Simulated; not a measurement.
## Bismuthene bilayer (AA') in a perpendicular field

Wanted: the out-of-plane response of the bismuthene bilayer (AA'). A positive field points along +c.

Program: an electronic-structure code. Level of theory: plane-wave DFT, PBEsol-D3(BJ), built-in PAW (set soft_1); PAW set soft_1, in the first sound run; inputs show where later runs differ. Results are calculated unless marked as measured.

### Step 1. The starting structure

The cell holds 4 atoms: 4 Bi. Cell: a = 4.340 Å, b = 4.340 Å, c = 43.980 Å, α = 90.0°, β = 90.0°, γ = 120.0°. Regions: layer 1: bismuthene, 2 atoms (2 Bi); layer 2: bismuthene, 2 atoms (2 Bi). Vacuum lies along c.

### Step 2. Relaxing the slab

The starting cell is a guess, so the in-plane lattice and the atoms are relaxed first, with the slab cut off from its images along the normal.

Input file input.yaml:

```yaml
crystal:
  lattice:
    - [4.34, 0.0, 0.0]
    - [-2.17, 3.7585502524, 0.0]
    - [0.0, 0.0, 43.9800000012]
  atoms:
    - { symbol: Bi, position: [0.6666666667, 0.3333333333, 0.4263301501] }
    - { symbol: Bi, position: [0.3333333333, 0.6666666667, 0.465893588] }
    - { symbol: Bi, position: [0.3333333333, 0.6666666667, 0.534106412] }
    - { symbol: Bi, position: [0.6666666667, 0.3333333333, 0.5736698499] }
  periodic: [true, true, false]
kpoints:
  mp_grid: { grid: [12, 12, 1] }
hamiltonian:
  xc: pbesol
  dispersion: d3bj
  pseudopotentials: { kind: paw, paw: { folder: soft_1 }, xc_functional: pbe }
scf:
  occupations: { method: fermi_dirac, width: 0.05 }
  convergence: { dr2_threshold: 1.0e-09 }
relax:
  f_tol: 0.004
  max_steps: 90
  cell: {}
output:
  write_potential: true
  write_density: true
  volumetric_format: npy
```

The run is started by

```sh
> dft run input.yaml --threads 4 --pin off --max-ram 6144MiB --backend cpu --events-out ev --progress --plain --runs-dir out
```

Numbers of over 12 decimals in the logs are rounded to 6 here.

The program printed:

```text
Warning: relax.cell: scf.convergence.dr2_threshold = 1e-9 eV is looser than the 1.47280610848e-10 eV advised for a relaxation that steers and ends on the stress (1e-10 eV for each atom of the cell: 4, times the square of relax.cell.stress_2d_tol = 0.05 N/m over 16.5 Å (the atoms' height at the walk's start and 5 Å past either face), 3.034e-2 GPa, over a crystal's default 0.05). What an SCF threshold leaves in a stress goes as its square root, and in the free energy as the threshold itself, and one threshold admits the most on a small cell: [figures from the program's tests cut] Set scf.convergence.dr2_threshold to 1.47280610848e-10 eV or tighter. [rest of the remark cut]
Engine: dft, aarch64-unknown-linux-gnu
Pseudopotentials: kind: paw
Pseudopotential: Bi, paw, valence charge 15, recommended cutoff 420 eV (normal), soft_1/Bi.paw
Functional definition: PBEsol
  exchange = pbesol_x
  correlation = pbesol_c
Crystal: 4 atoms, lattice volume = 717.407 Å³
Basis set: ecut = 420 eV, 14097 PW (Γ), exchange–correlation on 60×60×600 points (8 copies of the dense FFT grid, shifted against one another)
Bands: 36, of which v1, the nominal top of the filled ones, is band 30 counted from 1 (29 counted from 0)
Symmetry: 12 space group operations
Space group: P-6m2 (ITA 187), of the structure as read, at distance tolerance 9.0e-5 Å
k-points: 19 of 144 (time reversal used)
Non-local potential: Bi, projectors of the file, l = 0: 2, l = 1: 2, l = 2: 2, l = 3: 1
PAW form: soft (Blöchl's): semilocal exchange-correlation on the pseudo side does not see the compensation charge
PAW frozen core: Bi, regenerated for the run's functional, and the local potential with it (the file was generated under x = pbe(κ = 0.804, μ = 0.219515), c = pbe(β = 0.066725))
PAW one-centre angular grid: Bi, 590 points (default); XC on 64 Gauss nodes
Initial density: superposition of atomic densities (neutral atoms: chi_scale 0, normalization atom)
Initial wavefunctions: pseudopotential atomic-orbital guess
Functional: x = pbesol(κ = 0.804, μ = 0.123457), c = pbesol(β = 0.046)
iter 1 solved again at ethr=8.05e-4 eV; its pass at ethr=3.10e-3 eV (dr2=4.83e-1 eV) is discarded
SCF iter   1: F=—  HF=-48978.025762 eV  |F-HF|=—  |Δ(HF+E_count)|=         —  Δρ=6.48e-3  dr2=4.91e-1  ethr=8.05e-4  ⟨swp⟩=1.9  Hψ=5754  notcnv=0
preconditioner: auto → LDOS  [metal: Δε(μ)=0.034 eV  Ē_g=6.373 eV  σ=0.050 eV  W_gap=0.17  n_scr=78 (ndim 8)  ℏωp=5.6 eV  f_vac=0.749  D(μ)=2.12/eV (n_scr^D=10)  β→1.0]
SCF iter   2: F=—  HF=-48977.900815 eV  |F-HF|=—  |Δ(HF+E_count)|=   1.25e-1  Δρ=1.79e-3  dr2=3.31e-2  ethr=8.05e-4  ⟨swp⟩=4.1  Hψ=1535  notcnv=0
SCF iter   3: F=—  HF=-48977.901978 eV  |F-HF|=—  |Δ(HF+E_count)|=   1.16e-3  Δρ=1.11e-3  dr2=1.30e-2  ethr=5.52e-5  ⟨swp⟩=3.2  Hψ=1636  notcnv=0
SCF iter   4: F=—  HF=-48977.897551 eV  |F-HF|=—  |Δ(HF+E_count)|=   4.43e-3  Δρ=2.94e-4  dr2=1.26e-3  ethr=2.16e-5  ⟨swp⟩=2.7  Hψ=1402  notcnv=0
SCF iter   5: F=—  HF=-48977.897325 eV  |F-HF|=—  |Δ(HF+E_count)|=   2.26e-4  Δρ=1.18e-4  dr2=2.11e-4  ethr=2.11e-6  ⟨swp⟩=3.2  Hψ=1758  notcnv=0
SCF iter   6: F=—  HF=-48977.897265 eV  |F-HF|=—  |Δ(HF+E_count)|=   6.06e-5  Δρ=2.71e-5  dr2=7.51e-6  ethr=3.52e-7  ⟨swp⟩=2.8  Hψ=1333  notcnv=0
SCF iter   7: F=—  HF=-48977.897280 eV  |F-HF|=—  |Δ(HF+E_count)|=   1.48e-5  Δρ=6.30e-6  dr2=4.86e-7  ethr=1.25e-8  ⟨swp⟩=3.6  Hψ=1574  notcnv=0
SCF iter   8: F=—  HF=-48977.897342 eV  |F-HF|=—  |Δ(HF+E_count)|=   6.21e-5  Δρ=2.19e-6  dr2=1.35e-7  ethr=8.10e-10  ⟨swp⟩=2.8  Hψ=1410  notcnv=0
SCF iter   9: F=—  HF=-48977.897342 eV  |F-HF|=—  |Δ(HF+E_count)|=   6.95e-8  Δρ=6.35e-7  dr2=4.03e-9  ethr=2.25e-10  ⟨swp⟩=3.5  Hψ=1470  notcnv=0
SCF iter  10: F=-48977.897342 eV  HF=-48977.897342 eV  |F-HF|=2.50e-9  |Δ(HF+E_count)|=   4.15e-8  Δρ=1.62e-7  dr2=2.35e-10  ethr=1.67e-12  ⟨swp⟩=11.5  Hψ=5368  notcnv=0
SCF 1 converged in 10 iterations: F = -48977.897342 eV  dr2 = 2.35e-10
  greatest PAW one-centre occupation: 0.987 electrons in one spin orbital (limit 2), on the Bi atom at site 3 (counted from 0), in its partial waves of l = 2
relax step   1: F+E_penalty+E_count = -48977.89734175 eV  Δ(F+E_penalty+E_count) = +0.000e0 eV  max|allowed force component| = 1.558e0 eV/Å  Δτ_max = 0.0000 Å  P = -1.400 N/m  Ω = 717.407 Å³  fix = [c, alpha, beta]  reactions: c -0.000 N/m  (10 SCF iters, accepted)
Crystal: 4 atoms, lattice volume = 715.596 Å³
Basis set: ecut = 420 eV, 14025 PW (Γ), exchange–correlation on 60×60×600 points (8 copies of the dense FFT grid, shifted against one another)
Initial density: handed on by an earlier stage of this run
Initial wavefunctions: those handed on with the density
iter 1 solved again at ethr=1.40e-4 eV; its pass at ethr=3.10e-3 eV (dr2=8.40e-2 eV) is discarded
SCF iter   1: F=—  HF=-48978.128543 eV  |F-HF|=—  |Δ(HF+E_count)|=         —  Δρ=2.72e-3  dr2=8.27e-2  ethr=1.40e-4  ⟨swp⟩=2.6  Hψ=4282  notcnv=0
preconditioner: auto → LDOS  [insulator: Δε(μ)=0.168 eV  Ē_g=6.709 eV  σ=0.050 eV  W_gap=0.67  n_scr=78 (ndim 8)  ℏωp=5.7 eV  f_vac=0.752  D(μ)=0.73/eV (n_scr^D=6)  ε∞_Penn≈1.7  β→1.0]
SCF iter   2: F=—  HF=-48978.140497 eV  |F-HF|=—  |Δ(HF+E_count)|=   1.20e-2  Δρ=1.84e-3  dr2=1.79e-1  ethr=1.38e-4  ⟨swp⟩=3.9  Hψ=1538  notcnv=0
SCF iter   3: F=—  HF=-48978.116183 eV  |F-HF|=—  |Δ(HF+E_count)|=   2.43e-2  Δρ=4.75e-4  dr2=6.17e-3  ethr=1.38e-4  ⟨swp⟩=4.5  Hψ=1638  notcnv=0
SCF iter   4: F=—  HF=-48978.115628 eV  |F-HF|=—  |Δ(HF+E_count)|=   5.55e-4  Δρ=1.47e-4  dr2=3.78e-4  ethr=1.03e-5  ⟨swp⟩=3.1  Hψ=1448  notcnv=0
SCF iter   5: F=—  HF=-48978.115570 eV  |F-HF|=—  |Δ(HF+E_count)|=   5.87e-5  Δρ=3.20e-5  dr2=1.10e-5  ethr=6.31e-7  ⟨swp⟩=2.7  Hψ=1268  notcnv=0
SCF iter   6: F=—  HF=-48978.115575 eV  |F-HF|=—  |Δ(HF+E_count)|=   5.12e-6  Δρ=8.87e-6  dr2=1.21e-6  ethr=1.83e-8  ⟨swp⟩=3.1  Hψ=1456  notcnv=0
SCF iter   7: F=—  HF=-48978.115647 eV  |F-HF|=—  |Δ(HF+E_count)|=   7.23e-5  Δρ=1.50e-6  dr2=1.84e-8  ethr=2.02e-9  ⟨swp⟩=3.8  Hψ=1458  notcnv=0
SCF iter   8: F=-48978.115647 eV  HF=-48978.115647 eV  |F-HF|=1.10e-8  |Δ(HF+E_count)|=   6.05e-8  Δρ=3.35e-7  dr2=9.55e-10  ethr=1.67e-12  ⟨swp⟩=10.1  Hψ=6082  notcnv=0
SCF 2 converged in 8 iterations: F = -48978.115647 eV  dr2 = 9.55e-10
  greatest PAW one-centre occupation: 0.987 electrons in one spin orbital (limit 2), on the Bi atom at site 1 (counted from 0), in its partial waves of l = 2
[...]
SCF iter   2: F=—  HF=-48978.241170 eV  |F-HF|=—  |Δ(HF+E_count)|=   6.48e-3  Δρ=1.22e-3  dr2=9.90e-2  ethr=8.02e-5  ⟨swp⟩=3.6  Hψ=1625  notcnv=0
SCF iter   3: F=—  HF=-48978.234529 eV  |F-HF|=—  |Δ(HF+E_count)|=   6.64e-3  Δρ=9.16e-4  dr2=5.95e-2  ethr=8.02e-5  ⟨swp⟩=4.6  Hψ=1614  notcnv=0
SCF iter   4: F=—  HF=-48978.229279 eV  |F-HF|=—  |Δ(HF+E_count)|=   5.25e-3  Δρ=3.49e-4  dr2=6.92e-3  ethr=8.02e-5  ⟨swp⟩=1.7  Hψ=735  notcnv=0
SCF iter   5: F=—  HF=-48978.228507 eV  |F-HF|=—  |Δ(HF+E_count)|=   7.73e-4  Δρ=8.33e-5  dr2=3.55e-4  ethr=1.15e-5  ⟨swp⟩=2.5  Hψ=949  notcnv=0
SCF iter   6: F=—  HF=-48978.228458 eV  |F-HF|=—  |Δ(HF+E_count)|=   4.87e-5  Δρ=1.58e-5  dr2=9.44e-6  ethr=5.92e-7  ⟨swp⟩=2.1  Hψ=1231  notcnv=0
SCF iter   7: F=—  HF=-48978.228459 eV  |F-HF|=—  |Δ(HF+E_count)|=   1.10e-6  Δρ=3.38e-6  dr2=8.63e-8  ethr=1.57e-8  ⟨swp⟩=2.8  Hψ=1369  notcnv=0
SCF iter   8: F=—  HF=-48978.228522 eV  |F-HF|=—  |Δ(HF+E_count)|=   6.26e-5  Δρ=1.98e-6  dr2=3.68e-8  ethr=1.44e-10  ⟨swp⟩=3.5  Hψ=1764  notcnv=0
SCF iter   9: F=—  HF=-48978.228522 eV  |F-HF|=—  |Δ(HF+E_count)|=   1.04e-8  Δρ=6.94e-7  dr2=4.93e-9  ethr=6.13e-11  ⟨swp⟩=2.6  Hψ=1385  notcnv=0
SCF iter  10: F=-48978.228522 eV  HF=-48978.228522 eV  |F-HF|=1.53e-10  |Δ(HF+E_count)|=  2.47e-10  Δρ=1.26e-7  dr2=2.07e-10  ethr=1.67e-12  ⟨swp⟩=11.6  Hψ=5183  notcnv=0
SCF 3 converged in 10 iterations: F = -48978.228522 eV  dr2 = 2.07e-10
  greatest PAW one-centre occupation: 0.987 electrons in one spin orbital (limit 2), on the Bi atom at site 2 (counted from 0), in its partial waves of l = 2
relax step   3: F+E_penalty+E_count = -48978.22852176 eV  Δ(F+E_penalty+E_count) = -1.129e-1 eV  max|allowed force component| = 2.561e-1 eV/Å  Δτ_max = 0.2000 Å  P = +0.069 N/m  Ω = 686.486 Å³  energy of the carried Pulay correction = +4.120e-4 eV  fix = [c, alpha, beta]  reactions: c +0.000 N/m  (10 SCF iters, accepted)
[...]
relax step   4: F+E_penalty+E_count = -48978.24271143 eV  Δ(F+E_penalty+E_count) = -1.419e-2 eV  max|allowed force component| = 3.139e-2 eV/Å  Δτ_max = 0.1031 Å  P = +0.074 N/m  Ω = 670.608 Å³  energy of the carried Pulay correction = +6.307e-4 eV  fix = [c, alpha, beta]  reactions: c +0.000 N/m  (9 SCF iters, accepted)
[...]
relax step   5: F+E_penalty+E_count = -48978.24290012 eV  Δ(F+E_penalty+E_count) = -1.887e-4 eV  max|allowed force component| = 3.542e-2 eV/Å  Δτ_max = 0.0195 Å  P = -0.105 N/m  Ω = 675.400 Å³  energy of the carried Pulay correction = +5.641e-4 eV  fix = [c, alpha, beta]  reactions: c -0.000 N/m  (8 SCF iters, accepted)
[...]
relax step   6: F+E_penalty+E_count = -48978.24312828 eV  Δ(F+E_penalty+E_count) = -2.282e-4 eV  max|allowed force component| = 6.192e-3 eV/Å  Δτ_max = 0.0053 Å  P = +0.008 N/m  Ω = 673.746 Å³  energy of the carried Pulay correction = +5.870e-4 eV  fix = [c, alpha, beta]  reactions: c +0.000 N/m  (7 SCF iters, accepted)
[...]
relax step   7: F+E_penalty+E_count = -48978.24312848 eV  Δ(F+E_penalty+E_count) = -1.935e-7 eV  max|allowed force component| = 3.714e-3 eV/Å  Δτ_max = 0.0047 Å  P = -0.016 N/m  Ω = 674.130 Å³  energy of the carried Pulay correction = +5.817e-4 eV  fix = [c, alpha, beta]  reactions: c -0.000 N/m  (8 SCF iters, accepted)
Initial wavefunctions: pseudopotential atomic-orbital guess (no wavefunctions were taken with the density)
iter 1 solved again at ethr=1.26e-7 eV; its pass at ethr=3.10e-3 eV (dr2=7.53e-5 eV) is discarded
SCF iter   1: F=—  HF=-48978.242912 eV  |F-HF|=—  |Δ(HF+E_count)|=         —  Δρ=1.82e-5  dr2=4.06e-7  ethr=1.26e-7  ⟨swp⟩=6.3  Hψ=7604  notcnv=0
SCF iter   2: F=—  HF=-48978.242601 eV  |F-HF|=—  |Δ(HF+E_count)|=   3.11e-4  Δρ=4.68e-6  dr2=1.35e-7  ethr=6.77e-10  ⟨swp⟩=3.2  Hψ=1723  notcnv=0
SCF iter   3: F=—  HF=-48978.242601 eV  |F-HF|=—  |Δ(HF+E_count)|=   6.30e-8  Δρ=1.56e-6  dr2=2.39e-8  ethr=2.25e-10  ⟨swp⟩=2.3  Hψ=1362  notcnv=0
SCF iter   4: F=—  HF=-48978.242601 eV  |F-HF|=—  |Δ(HF+E_count)|=   5.67e-9  Δρ=4.03e-7  dr2=6.15e-9  ethr=3.99e-11  ⟨swp⟩=3.0  Hψ=1419  notcnv=0
SCF iter   5: F=-48978.242601 eV  HF=-48978.242601 eV  |F-HF|=5.31e-10  |Δ(HF+E_count)|=  5.75e-10  Δρ=1.62e-7  dr2=7.02e-10  ethr=1.67e-12  ⟨swp⟩=12.9  Hψ=6062  notcnv=0
SCF 8 converged in 5 iterations: F = -48978.242601 eV  dr2 = 7.02e-10
relax step   8: F+E_penalty+E_count = -48978.24260124 eV  Δ(F+E_penalty+E_count) = +5.272e-4 eV  max|allowed force component| = 3.649e-3 eV/Å  Δτ_max = 0.0000 Å  P = -0.018 N/m  Ω = 674.130 Å³  fix = [c, alpha, beta]  reactions: c -0.000 N/m  stress off target by 1.82e-2 N/m on what of the cell is left free  SCF on the basis re-selected at this cell (its energy is not comparable with the rows above)  (5 SCF iters)
basis re-selected at this cell: Δ(F+E_penalty+E_count) = +5.272e-4 eV, ΔP = -0.002 N/m vs the last step (what re-selecting the basis moved, of the pressure what is left beyond the Pulay correction that the steps carried, after the strain that the cell walked since its last selection, with what the two solves' SCF thresholds leave and, on support functions, any second-order correction that the steps lacked; it is no m [...]
SCF converged after 5 iterations
Free energy (F): -48978.242601 eV
Harris-Foulkes:  -48978.242601 eV  (|F-HF|=5.31e-10)
Internal energy: -48978.240792 eV  (E = F + TS)
E sigma→0 (E₀):  -48978.241697 eV
Entropy (-TS):   -0.001809 eV (-0.452 meV/atom)
Fermi energy:    -3.871374 eV
--- Per-component energies (eV) ---
  E_band       = -1254.110288
  E_kinetic    = 1019.500276
  E_local      = -169156.396026  (includes V_loc(G=0)·N_el)
  E_nonlocal   = 1641.043495
  E_hartree    = 83474.266217
  E_xc         = -599.931308
  E_vxc        = -521.514276  (∫ρ·V_xc dr)
  E_paw        = -42039.451620  (= ΣΔE_a)
  E_vpaw       = -1185.270468  (= ΣTr[D̂ρ^β])
  E_aug_tail   = 0.000844  (compensation charges beyond the density's cutoff)
  E_ewald      = 76683.538126
  E_disp       = -1.169973  (pairwise vdW)
  E_core_change = 0.359177  (= ΣΔE_core)
  E_smearing   = -0.001809  (= −TS)
  E_closure    = 0.000000  (closes the sum)
  Σ components = -48978.242601   (vs F -48978.242601, Δ=0.00e0)
--- Forces (eV/Å), atoms counted from 1 ---
  atom   1  Bi    -0.00000000     0.00000000     0.00364868
  atom   2  Bi     0.00000000    -0.00000000    -0.00076924
  atom   3  Bi    -0.00000000    -0.00000000     0.00076924
  atom   4  Bi     0.00000000     0.00000000    -0.00364868
  max |Σ_I F_I| component: 4.63e-18 eV/Å
--- 2D stress c σ (N/m, compression-positive) ---
       -0.018185      -0.000000       0.000000
       -0.000000      -0.018185      -0.000000
        0.000000      -0.000000      -0.000000
  P = ½ c Tr σ = -0.0182 N/m
--- Band table (eV; the first three rows and the last of 19) ---
  k-point 0: bands = [... 26 lower, -4.1111, -4.1111, -3.9616, -3.9616, -3.6601, -2.6020, -1.5863, -1.5863, ... 2 higher]
  k-point 1: bands = [... 26 lower, -4.9242, -4.2837, -4.2598, -4.1360, -2.8981, -2.1563, -1.9423, -1.4999, ... 2 higher]
  k-point 2: bands = [... 26 lower, -5.6698, -4.6684, -4.5236, -4.3757, -3.0858, -2.5063, -1.7283, -1.2406, ... 2 higher]
  k-point 18: bands = [... 26 lower, -6.9715, -6.5302, -6.2311, -5.8761, -3.4363, -2.6949, -1.7526, -1.6798, ... 2 higher]
  the weakly bound empty levels are not read free of the cell's end (no_gap_told)
--- Relaxed structure (7 steps of the walk, 7 accepted, 1 SCFs on fresh bases) ---
  F+E_penalty+E_count = -48978.24260124 eV   max|allowed force component| = 3.649e-3 eV/Å   (the final SCF, on the basis selected at the relaxed cell)
  cell:  # Å, volume = 674.1304 Å³
    - [4.207063, 0, 0]
    - [-2.103531, 3.643423, 0]
    - [0, 0, 43.9800000012]
  atoms:
    - { symbol: Bi, position: [0.666667, 0.333333, 0.418512] }
    - { symbol: Bi, position: [0.333333, 0.666667, 0.458148] }
    - { symbol: Bi, position: [0.333333, 0.666667, 0.541852] }
    - { symbol: Bi, position: [0.666667, 0.333333, 0.581488] }
```

The job ended after 83 s (4 threads of Arm Neoverse V2, shared host; peak memory 1.1 GiB; 5.5 min of CPU time).

Relaxation path:

```tsv
step	energy less that of the first step (eV)	largest force component (eV/Å)	volume (Å³)
1	0.0000	1.5582	717.41
2	-0.2183	0.6444	715.60
3	-0.3312	0.2561	686.49
4	-0.3454	0.0314	670.61
5	-0.3456	0.0354	675.40
6	-0.3458	0.0062	673.75
7	-0.3458	0.0037	674.13
8*	-0.3453	0.0036	674.13
```

Relaxation steps marked * repeat the geometry before them on a plane-wave basis chosen anew for their cell, so energy and pressure can jump there.

The run keeps the 12 symmetry operations that it works with, so distortions that break them were not tested.

```tsv
cell as run	before	after	change
a (Å)	4.340	4.207	-3.1 %
b (Å)	4.340	4.207	-3.1 %
```

The atoms that moved most (Å, along periodic axes as changes of fractional coordinates times the final cell, across vacuum about the mean position):

```tsv
atom	dx	dy	dz	length
Bi4	0.000	0.000	0.344	0.344
Bi1	0.000	0.000	-0.344	0.344
Bi2	0.000	0.000	-0.341	0.341
Bi3	0.000	0.000	0.341	0.341
```

Final coordinates:

```xyz
4
Lattice="4.2071 0.0000 0.0000 -2.1035 3.6434 0.0000 0.0000 0.0000 43.9800" Properties=species:S:1:pos:R:3
Bi    2.1035    1.2145   18.4062
Bi    0.0000    2.4289   20.1494
Bi    0.0000    2.4289   23.8306
Bi    2.1035    1.2145   25.5738
```

This step gave:

```
energy at zero smearing : -48978.2417 eV
```

The lattice constant a goes from 4.340 to 4.207 Å.

[end of part 1 of 3]

[Logs are printed without paths, hosts, clocks, repeated set-up lines and the standing remarks that a program may print on its own settings, such as how far it seeks lower states.]

[Hosts, paths, dates, database ids (printed as entryN), source tags and the programs' standing remarks are cut or masked in the printed files.]

[Maps of the electrostatic potential energy from the program leave out the sawtooth potential of an applied field or a dipole correction, so their vacuum need not be flat; planar profiles and work functions include it.]
